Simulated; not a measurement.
# ZrSe2 monolayer (1T): modes against biaxial strain in the plane of the sheet

Wanted: the shifts of the zone-centre modes of ZrSe2 monolayer (1T) with strain.

Main program and level: unnamed code; DFT PBE, scalar-relativistic, plane waves, PAW; PAW set soft_1.

## 1. Set-up

The cell holds 3 atoms: 1 Zr and 2 Se. Its edges and angles: a = 3.750 Å, b = 3.750 Å, c = 29.927 Å, α = 90.0°, β = 90.0°, γ = 120.0°. Vacuum lies along c. The height across the vacuum is the one that the program set for its solve, not the one typed.

## 2. A rough relaxation first

The start is far from rest, so a relaxation with loose tolerances brings it close first. The program lengthens the typed cell of 20.0 Å along the normal to 29.9 Å, as its cut-off of the electrostatics needs, and moves no atom.

The input, input.yaml:

```yaml
crystal:
  lattice:
    - [3.75, 0.0, 0.0]
    - [-1.875, 3.2476, 0.0]
    - [0.0, 0.0, 20.0]
  atoms:
    - { symbol: Zr, position: [0.0, 0.0, 0.5] }
    - { symbol: Se, position: [0.333333, 0.666667, 0.57659] }
    - { symbol: Se, position: [0.666667, 0.333333, 0.42341] }
  periodic: [true, true, false]
kpoints:
  mp_grid: { grid: [6, 6, 1] }
hamiltonian:
  xc: pbe
  pseudopotentials: { kind: paw, paw: { folder: soft_1 } }
scf:
  occupations: { method: gaussian, width: 0.1 }
output:
  forces: true
  stress: true
  eigenvalues: true
relax:
  adjacent_minimum: "off"
  f_tol: 0.05
  max_steps: 80
  cell: { stress_2d_tol: 0.02 }
```

Run with:

```sh
dft run input.yaml --threads 4 --pin off --max-ram 16384MiB --backend cpu --events-out ev --progress --plain --runs-dir out
```

Numbers of over 12 decimals in the logs are rounded to 6 here.

Output:

```text
[...]
F+E_penalty+E_count = -15126.08820206 eV   max|allowed force component| = 7.928e-3 eV/Å   (the final SCF, on the basis selected at the relaxed cell)
  cell:  # Å, volume = 375.4328 Å³
    - [3.805991, 0.0, 0]
    - [-1.902996, 3.296085, 0]
    - [0, 0, 29.927200]
  atoms:
    - { symbol: Zr, position: [0, 0, 0.334144] }
    - { symbol: Se, position: [0.333333, 0.666667, 0.386884] }
    - { symbol: Se, position: [0.666667, 0.333333, 0.281404] }
[key lines of the parts left out:]
SCF converged after 9 iterations
Free energy (F): -15126.088202 eV
Fermi energy:    -5.381779 eV
P = ½ c Tr σ = 0.0028 N/m
```

Run time: 3.9 s. Hardware: 4 threads of AMD EPYC 9R45, shared host; peak memory 0.81 GiB.

Relaxation path:

```
step  energy less that of the first step (eV)  largest force component (eV/Å)  volume (Å³)
   1                                   0.0000                          0.7468       364.47
   2                                   0.1161                          1.2439       371.59
   3                                  -0.0654                          0.0876       374.70
   4                                  -0.0662                          0.0078       375.43
  5*                                  -0.0663                          0.0079       375.43
```

Relaxation steps marked * repeat the geometry before them on a plane-wave basis chosen anew for their cell, so energy and pressure can jump there. Relaxation step 2 was tried and not accepted.

The run keeps the 12 symmetry operations that it works with, so distortions that break them were not tested.

```
cell as run  before  after  change
      a (Å)   3.750  3.806  +1.5 %
      b (Å)   3.750  3.806  +1.5 %
```

The atoms that moved most (Å, along periodic axes as changes of fractional coordinates times the final cell, across vacuum about the mean position):

```
atom     dx     dy      dz  length
 Se2  0.000  0.000   0.047   0.047
 Se3  0.000  0.000  -0.047   0.047
```

The relaxed structure:

```xyz
3
Lattice="3.8060 0.0000 0.0000 -1.9030 3.2961 0.0000 0.0000 0.0000 29.9272" Properties=species:S:1:pos:R:3
Zr    0.0000    0.0000   10.0000
Se    0.0000    2.1974   11.5784
Se    1.9030    1.0987    8.4216
```

This step gave:

| Property | Result |
| --- | --- |
| gap on the k-mesh | 0.5140 eV |
| area per atom | 4.182 Å² |

The relaxation ends with a largest force component of 0.0079 eV/Å.

## 3. Bringing the structure to rest

Harmonic phonons are second derivatives at a point where the forces vanish, and they are wanted at zero stress, so atoms and cell are relaxed first.

The input, input.yaml:

```yaml
crystal:
  lattice:
    - [3.8059910127, 0.0, 0.0]
    - [-1.9029955063, 3.2960849035, 0.0]
    - [0.0, 0.0, 29.9272]
  atoms:
    - { symbol: Zr, position: [0.0, 0.0, 0.3341441899] }
    - { symbol: Se, position: [0.3333333333, 0.6666666667, 0.386883974] }
    - { symbol: Se, position: [0.6666666667, 0.3333333333, 0.2814044058] }
  periodic: [true, true, false]
kpoints:
  mp_grid: { grid: [12, 12, 1] }
hamiltonian:
  xc: pbe
  pseudopotentials: { kind: paw, paw: { folder: soft_1 } }
scf:
  occupations: { method: gaussian, width: 0.02 }
output:
  forces: true
  stress: true
  eigenvalues: true
  write_density: true
  write_potential: true
  elf: true
  volumetric_format: npy
relax:
  adjacent_minimum: "off"
  f_tol: 0.005
  max_steps: 80
  cell: { stress_2d_tol: 0.02 }
```

Output:

```text
[...]
Crystal: 3 atoms, lattice volume = 375.433 Å³
Basis set: ecut = 420 eV, 7301 PW (Γ), exchange–correlation on 54×54×432 points (8 copies of the dense FFT grid, shifted against one another)
Bands: 27, of which v1, the nominal top of the filled ones, is band 22 counted from 1 (21 counted from 0)
Symmetry: 12 space group operations
[...]
k-points: 19 of 144
[...]
SCF iter   1: F=—  HF=-15126.609995 eV  |F-HF|=—  |Δ(HF+E_count)|=         —  Δρ=1.76e-2  dr2=1.82e0  ethr=3.10e-3  ⟨swp⟩=13.7  Hψ=3331  notcnv=0
[...]
SCF iter  10: F=-15126.106632 eV  HF=-15126.106632 eV  |F-HF|=4.00e-11  |Δ(HF+E_count)|=  5.86e-10  Δρ=8.20e-8  dr2=1.96e-11  ethr=1.00e-12  ⟨swp⟩=7.3  Hψ=3030  notcnv=0
SCF 1 converged in 10 iterations: F = -15126.106632 eV  dr2 = 1.96e-11
[...]
relax step   1: F+E_penalty+E_count = -15126.10663152 eV  Δ(F+E_penalty+E_count) = +0.000e0 eV  max|allowed force component| = 6.934e-3 eV/Å  Δτ_max = 0.0000 Å  P = -0.127 N/m  Ω = 375.433 Å³  fix = [c, alpha, beta]  reactions: c -0.000 N/m  (10 SCF iters, dr2 threshold 1.00e-7 eV, accepted)
Crystal: 3 atoms, lattice volume = 374.024 Å³
[...]
SCF iter   6: F=-15126.106793 eV  HF=-15126.106793 eV  |F-HF|=7.85e-9  |Δ(HF+E_count)|=   2.28e-8  Δρ=9.17e-7  dr2=1.11e-8  ethr=5.26e-11  ⟨swp⟩=15.4  Hψ=4357  notcnv=0
SCF 2 converged in 6 iterations: F = -15126.106793 eV  dr2 = 1.11e-8
relax step   2: F+E_penalty+E_count = -15126.10679314 eV  Δ(F+E_penalty+E_count) = -1.616e-4 eV  max|allowed force component| = 2.475e-2 eV/Å  Δτ_max = 0.0065 Å  P = -0.052 N/m  Ω = 374.024 Å³  energy of the carried Pulay correction = +1.415e-5 eV  fix = [c, alpha, beta]  reactions: c -0.000 N/m  (6 SCF iters, dr2 threshold 2.31e-8 eV, accepted)
Crystal: 3 atoms, lattice volume = 373.957 Å³
[...]
SCF iter   5: F=-15126.106854 eV  HF=-15126.106854 eV  |F-HF|=1.72e-8  |Δ(HF+E_count)|=  9.09e-12  Δρ=1.42e-6  dr2=5.54e-9  ethr=8.70e-11  ⟨swp⟩=15.9  Hψ=4532  notcnv=0
SCF 3 converged in 5 iterations: F = -15126.106854 eV  dr2 = 5.54e-9
relax step   3: F+E_penalty+E_count = -15126.10685422 eV  Δ(F+E_penalty+E_count) = -6.107e-5 eV  max|allowed force component| = 4.315e-3 eV/Å  Δτ_max = 0.0028 Å  P = +0.019 N/m  Ω = 373.957 Å³  energy of the carried Pulay correction = +1.483e-5 eV  fix = [c, alpha, beta]  reactions: c +0.000 N/m  (5 SCF iters, dr2 threshold 3.83e-8 eV, accepted)
[...]
SCF iter   1: F=—  HF=-15126.106780 eV  |F-HF|=—  |Δ(HF+E_count)|=         —  Δρ=1.86e-6  dr2=1.13e-8  ethr=8.02e-7  ⟨swp⟩=5.9  Hψ=4976  notcnv=0
eigensolver tolerance schedule: the retry pair's looser diagonalisation over-reported the residual by 31259.57 of it (diagonalisation noise at an unbounded share of the residual, at the tolerance the schedule requests for it); recorded, not acted on — ethr = c·dr2/N_el stays at c = 1.0e-1
[...]
SCF iter   2: F=—  HF=-15126.106839 eV  |F-HF|=—  |Δ(HF+E_count)|=   5.97e-5  Δρ=1.42e-6  dr2=7.68e-9  ethr=2.57e-11  ⟨swp⟩=6.4  Hψ=1941  notcnv=0
[...]
SCF iter   8: F=-15126.106839 eV  HF=-15126.106839 eV  |F-HF|=5.64e-11  |Δ(HF+E_count)|=  5.09e-11  Δρ=7.06e-9  dr2=1.16e-13  ethr=1.00e-12  ⟨swp⟩=10.5  Hψ=2920  notcnv=0
SCF 4 converged in 8 iterations: F = -15126.106839 eV  dr2 = 1.16e-13
relax step   4: F+E_penalty+E_count = -15126.10683939 eV  Δ(F+E_penalty+E_count) = +1.483e-5 eV  max|allowed force component| = 4.325e-3 eV/Å  Δτ_max = 0.0000 Å  P = +0.019 N/m  Ω = 373.957 Å³  fix = [c, alpha, beta]  reactions: c +0.000 N/m  stress off target by 1.88e-2 N/m on what of the cell is left free  SCF on the basis re-selected at this cell (its energy is not comparable with the rows above)  (8 SCF iters)
basis re-selected at this cell: Δ(F+E_penalty+E_count) = +1.483e-5 eV, ΔP = +0.000 N/m vs the last step (what re-selecting the basis moved, of the pressure what is left beyond the Pulay correction that the steps carried, after the strain that the cell walked since its last selection, with what the two solves' SCF thresholds leave and, on support functions, any second-order correction that the steps lacked; it is no m [...]
SCF converged after 8 iterations
Free energy (F): -15126.106839 eV
[...]
Internal energy: -15126.106839 eV  (E = F + TS)
E sigma→0 (E₀):  -15126.106839 eV
Fermi energy:    -5.371595 eV
[...]
--- Forces (eV/Å), atoms counted from 1 ---
  atom   1  Zr    -0.00000000     0.00000000     0.00000000
  atom   2  Se     0.00000000     0.00000000     0.00432531
  atom   3  Se    -0.00000000    -0.00000000    -0.00432531
  max |Σ_I F_I| component: 1.16e-18 eV/Å
--- 2D stress c σ (N/m, compression-positive) ---
        0.018844      -0.000000      -0.000000
       -0.000000       0.018844      -0.000000
       -0.000000      -0.000000       0.000000
  P = ½ c Tr σ = 0.0188 N/m
--- Band table (eV; the first three rows and the last of 19) ---
  k-point 0: bands = [... 18 lower, -8.1040, -6.7320, -5.6227, -5.6227, -4.4941, -4.4941, -3.9073, -1.1359, ... 1 higher]
  k-point 1: bands = [... 18 lower, -8.0703, -6.5473, -6.1952, -5.8737, -4.4210, -4.2197, -3.7478, -1.5802, ... 1 higher]
  k-point 2: bands = [... 18 lower, -7.9918, -7.1984, -6.3195, -6.2762, -4.5323, -3.7634, -3.4307, -2.0211, ... 1 higher]
  k-point 18: bands = [... 18 lower, -9.0136, -7.7092, -7.7092, -7.5708, -3.7642, -3.1897, -3.1897, -1.2322, ... 1 higher]
--- Relaxed structure (3 steps of the walk, 3 accepted, 1 SCFs on fresh bases) ---
[...]
cell:  # Å, volume = 373.9568 Å³
    - [3.798502, -2.881067709224799e-11, 0]
    - [-1.899251, 3.289599, 0]
    - [0, 0, 29.9272]
  atoms:
    - { symbol: Zr, position: [0, 0, 0.3341441899] }
    - { symbol: Se, position: [0.333333, 0.666667, 0.387006] }
    - { symbol: Se, position: [0.666667, 0.333333, 0.281282] }
```

Elapsed: 6.1 s, on 4 threads; peak memory 0.89 GiB; 23 s of CPU time.

Step by step:

```
step  energy less that of the first step (eV)  largest force component (eV/Å)  volume (Å³)
   1                                   0.0000                          0.0069       375.43
   2                                  -0.0002                          0.0247       374.02
   3                                  -0.0002                          0.0043       373.96
  4*                                  -0.0002                          0.0043       373.96
```

Relaxation steps marked * repeat the geometry before them on a plane-wave basis chosen anew for their cell, so energy and pressure can jump there.

The run keeps the 12 symmetry operations that it works with, so distortions that break them were not tested.

```
cell as run  before  after  change
      a (Å)   3.806  3.799  -0.2 %
      b (Å)   3.806  3.799  -0.2 %
```

The relaxed structure:

```xyz
3
Lattice="3.7985 0.0000 0.0000 -1.8993 3.2896 0.0000 0.0000 0.0000 29.9272" Properties=species:S:1:pos:R:3
Zr    0.0000    0.0000   10.0000
Se    0.0000    2.1931   11.5820
Se    1.8993    1.0965    8.4180
```

Numbers from this step:

```
gap on the k-mesh : 0.5025 eV
area per atom     : 4.165 Å²
```

Valence density in the ac plane at fractional y = 0.333, with atoms of Se within 0.2 Å of it. It is the smooth field of the valence electrons, not physical close to the nuclei.

Values in e/Å³, 24 rows by 14 columns, each cell a mean:
```
 0  0  0  0  0  0  0  0  0  0  0  0  0  0
 0  0  0  0  0  0  0  0  0  0  0  0  0  0
 0  0  0  0  0  0  0  0  0  0  0  0  0  0
 0  0  0  0  0  0  0  0  0  0  0  0  0  0
 0  0  0  0  0  0  0  0  0  0  0  0  0  0
 0  0  0  0  0  0  0  0  0  0  0  0  0  0
 0  0  0  0  0  0  0  0  0  0  0  0  0  0
 0  0  0  0  0  0  0  0  0  0  0  0  0  0
 0  0  0  0  0  0  0  0  0  0  0  0  0  0
 0  0  0  0  0  0  0  0  0  0  0  0  0  0
 0  0  0  0  0  0  0  0  0  0  0  0  0  0
 0  0  0  0  0  0  0  0  0  0  0  0  0  0
 0  0  0  0  0  0  0  0  0  0  0  0  0  0
 0  0  0  0  0  0  0  0  0  0  0  0  0  0
 0  0  0  0  0  0  0  0  0  0  0  0  0  0
 0  0  0  0  0  0  0  0  0  0  0  0  0  0
 0  0  0  0  0  0  0  1  2  4  3  1  1  0
 0  0  0  0  0  0  1  1  8 19 13  3  1  0
 0  0  0  0  0  0  0  0  0  0  0  0  0  0
 0  0  0  0  0  0  0  0  0  0  0  0  0  0
 0  0  0  0  0  0  0  0  0  0  0  0  0  0
 0  0  0  0  0  0  0  0  0  0  0  0  0  0
 0  0  0  0  0  0  0  0  0  0  0  0  0  0
 0  0  0  0  0  0  0  0  0  0  0  0  0  0
```
Columns run along a (3.8 Å), rows up along c (29.9 Å). Atoms in or near the plane, at fractional coordinates: Se at (0.67, 0.28).

ELF in the ac plane at fractional y = 0.333, with atoms of Se within 0.2 Å of it. It is the smooth field of the valence electrons, not physical close to the nuclei.

Ten even steps from '0' (0.00) to '9' (0.79), each cell a mean:
```
00000000000000
00000000000000
00000000000000
00000000000000
00000000000000
00000000000000
00000000000000
00000000000000
00000000000000
00000000000000
00000000000000
00000000000000
00000000000000
34554210000001
89999742000136
33443322222222
42113578777886
73125899766899
10001357788764
00000000000000
00000000000000
00000000000000
00000000000000
00000000000000
```
Columns run along a (3.8 Å), rows up along c (29.9 Å). Atoms in or near the plane, at fractional coordinates: Se at (0.67, 0.28).

Electrostatic potential energy in the ac plane at fractional y = 0.333, with atoms of Se within 0.2 Å of it. With pseudopotentials it is smooth inside the atoms' cores, unlike the true potential.

Values in eV, 24 rows by 14 columns, each cell a mean:
```
  0   0   0   0   0   0   0   0   0   0   0   0   0   0
  0   0   0   0   0   0   0   0   0   0   0   0   0   0
  0   0   0   0   0   0   0   0   0   0   0   0   0   0
  0   0   0   0   0   0   0   0   0   0   0   0   0   0
  0   0   0   0   0   0   0   0   0   0   0   0   0   0
  0   0   0   0   0   0   0   0   0   0   0   0   0   0
  0   0   0   0   0   0   0   0   0   0   0   0   0   0
  0   0   0   0   0   0   0   0   0   0   0   0   0   0
  0   0   0   0   0   0   0   0   0   0   0   0   0   0
  0   0   0   0   0   0   0   0   0   0   0   0   0   0
  0   0   0   0   0   0   0   0   0   0   0   0   0   0
  0   0   0   0   0   0   0   0   0   0   0   0   0   0
  0   0   0   0   0   0   0   0   0   0   0   0   0   0
 -1  -1  -1  -1  -1  -1   0   0   0   0   0   0   0   0
 -5  -6  -8  -7  -6  -4  -2  -1  -1  -1  -1  -1  -2  -3
 -9 -10 -11 -11  -9  -7  -5  -3  -3  -2  -2  -3  -4  -6
 -7  -8  -8  -8  -8  -7  -9  -9  -9  -8  -9 -10  -9  -8
 -3  -2  -1  -2  -2  -5 -10 -11  -8  -6  -6 -11 -11  -8
  0   0   0   0   0   0  -1  -1  -2  -2  -2  -1  -1  -1
  0   0   0   0   0   0   0   0   0   0   0   0   0   0
  0   0   0   0   0   0   0   0   0   0   0   0   0   0
  0   0   0   0   0   0   0   0   0   0   0   0   0   0
  0   0   0   0   0   0   0   0   0   0   0   0   0   0
  0   0   0   0   0   0   0   0   0   0   0   0   0   0
```
Columns run along a (3.8 Å; values clipped at the 3rd and 97th percentile), rows up along c (29.9 Å). Atoms in or near the plane, at fractional coordinates: Se at (0.67, 0.28).

## 4. Tight relaxation

Phonons need small forces and stress, so the relaxation is finished with tight tolerances on 12×12×1 k points.

input.yaml, the sections that differ from step 3:

```yaml
crystal:
  lattice:
    - [3.7985019332, 0.0, 0.0]
    - [-1.8992509666, 3.2895991705, 0.0]
    - [0.0, 0.0, 29.9272]
  atoms:
    - { symbol: Zr, position: [0.0, 0.0, 0.3341441899] }
    - { symbol: Se, position: [0.3333333333, 0.6666666667, 0.3870061968] }
    - { symbol: Se, position: [0.6666666667, 0.3333333333, 0.281282183] }
  periodic: [true, true, false]
scf:
  occupations: { method: fixed }
relax:
  adjacent_minimum: "off"
  f_tol: 0.001
  max_steps: 60
  cell: { stress_2d_tol: 0.002 }
# kpoints, hamiltonian, output: as in step 3
```

Output:

```text
[...]
Crystal: 3 atoms, lattice volume = 373.957 Å³
Basis set: ecut = 420 eV, 7301 PW (Γ), exchange–correlation on 54×54×432 points (8 copies of the dense FFT grid, shifted against one another)
Bands: 27, of which v1, the nominal top of the filled ones, is band 22 counted from 1 (21 counted from 0)
Symmetry: 12 space group operations
[...]
k-points: 19 of 144
[...]
--- Relaxed structure (3 steps of the walk, 2 accepted, 1 SCFs on fresh bases) ---
[...]
cell:  # Å, volume = 374.0336 Å³
    - [3.798892, 0.0, 0.0]
    - [-1.899446, 3.289937, 0.0]
    - [0.0, 0.0, 29.9272]
  atoms:
    - { symbol: Zr, position: [0, 0, 0.3341441899] }
    - { symbol: Se, position: [0.333333, 0.666667, 0.387015] }
    - { symbol: Se, position: [0.666667, 0.333333, 0.281273] }
[key lines of the parts left out:]
SCF converged after 10 iterations
Free energy (F): -15126.106842 eV
Fermi energy:    -5.623205 eV
P = ½ c Tr σ = 0.0012 N/m
```

It took 7 s on 4 threads; peak memory 0.88 GiB; 26 s of CPU time.

Little changed from the start: no atom moved by 0.005 Å and no cell edge by 0.1 %.

Numbers from this step:

```yaml
gap_on_the_k_mesh: 0.5026 eV
area_per_atom: 4.166 Å²
```

Valence density in the ac plane at fractional y = 0.333, with atoms of Se within 0.2 Å of it. It is the smooth field of the valence electrons, not physical close to the nuclei.

Ten steps, logarithmic in the rise over the least value, from '0' (0 e/Å³) to '9' (19 e/Å³), each cell a mean:
```
00000000000000
00000000000000
00000000000000
00000000000000
00000000000000
00000000000000
00000000000000
00000000000000
00000000000000
00000000000000
00000000000000
00000000000000
00000000000000
00000000000000
12221100000001
12221110000011
11111123566422
10001134899632
00000000000000
00000000000000
00000000000000
00000000000000
00000000000000
00000000000000
```
Columns run along a (3.8 Å), rows up along c (29.9 Å). Atoms in or near the plane, at fractional coordinates: Se at (0.67, 0.28).

ELF in the ac plane at fractional y = 0.333, with atoms of Se within 0.2 Å of it. It is the smooth field of the valence electrons, not physical close to the nuclei.

Ten even steps from '0' (0.00) to '9' (0.79), each cell a mean:
```
00000000000000
00000000000000
00000000000000
00000000000000
00000000000000
00000000000000
00000000000000
00000000000000
00000000000000
00000000000000
00000000000000
00000000000000
00000000000000
34554210000001
89999742000136
33443322222222
42113578777886
73125899766899
10001357788764
00000000000000
00000000000000
00000000000000
00000000000000
00000000000000
```
Columns run along a (3.8 Å), rows up along c (29.9 Å). Atoms in or near the plane, at fractional coordinates: Se at (0.67, 0.28).

Electrostatic potential energy in the ac plane at fractional y = 0.333, with atoms of Se within 0.2 Å of it. With pseudopotentials it is smooth inside the atoms' cores, unlike the true potential.

Values in eV, 24 rows by 14 columns, each cell a mean:
```
  0   0   0   0   0   0   0   0   0   0   0   0   0   0
  0   0   0   0   0   0   0   0   0   0   0   0   0   0
  0   0   0   0   0   0   0   0   0   0   0   0   0   0
  0   0   0   0   0   0   0   0   0   0   0   0   0   0
  0   0   0   0   0   0   0   0   0   0   0   0   0   0
  0   0   0   0   0   0   0   0   0   0   0   0   0   0
  0   0   0   0   0   0   0   0   0   0   0   0   0   0
  0   0   0   0   0   0   0   0   0   0   0   0   0   0
  0   0   0   0   0   0   0   0   0   0   0   0   0   0
  0   0   0   0   0   0   0   0   0   0   0   0   0   0
  0   0   0   0   0   0   0   0   0   0   0   0   0   0
  0   0   0   0   0   0   0   0   0   0   0   0   0   0
  0   0   0   0   0   0   0   0   0   0   0   0   0   0
 -1  -1  -1  -1  -1  -1   0   0   0   0   0   0   0   0
 -5  -6  -8  -7  -6  -4  -2  -1  -1  -1  -1  -1  -2  -3
 -9 -10 -11 -11  -9  -7  -5  -3  -3  -2  -2  -3  -4  -6
 -7  -8  -8  -8  -8  -7  -9  -9  -9  -8  -9 -10  -9  -8
 -3  -2  -1  -2  -2  -5 -10 -11  -8  -6  -6 -11 -10  -8
  0   0   0   0   0   0  -1  -1  -2  -2  -2  -1  -1  -1
  0   0   0   0   0   0   0   0   0   0   0   0   0   0
  0   0   0   0   0   0   0   0   0   0   0   0   0   0
  0   0   0   0   0   0   0   0   0   0   0   0   0   0
  0   0   0   0   0   0   0   0   0   0   0   0   0   0
  0   0   0   0   0   0   0   0   0   0   0   0   0   0
```
Columns run along a (3.8 Å; values clipped at the 3rd and 97th percentile), rows up along c (29.9 Å). Atoms in or near the plane, at fractional coordinates: Se at (0.67, 0.28).

The largest force component left is 0.070 meV/Å, within the tolerances set.

[end of part 1 of 2]

[Logs are printed without paths, hosts, clocks, repeated set-up lines and the standing remarks that a program may print on its own settings, such as how far it seeks lower states.]

[Hosts, paths, dates, database ids (printed as entryN), source tags and the programs' standing remarks are cut or masked in the printed files.]
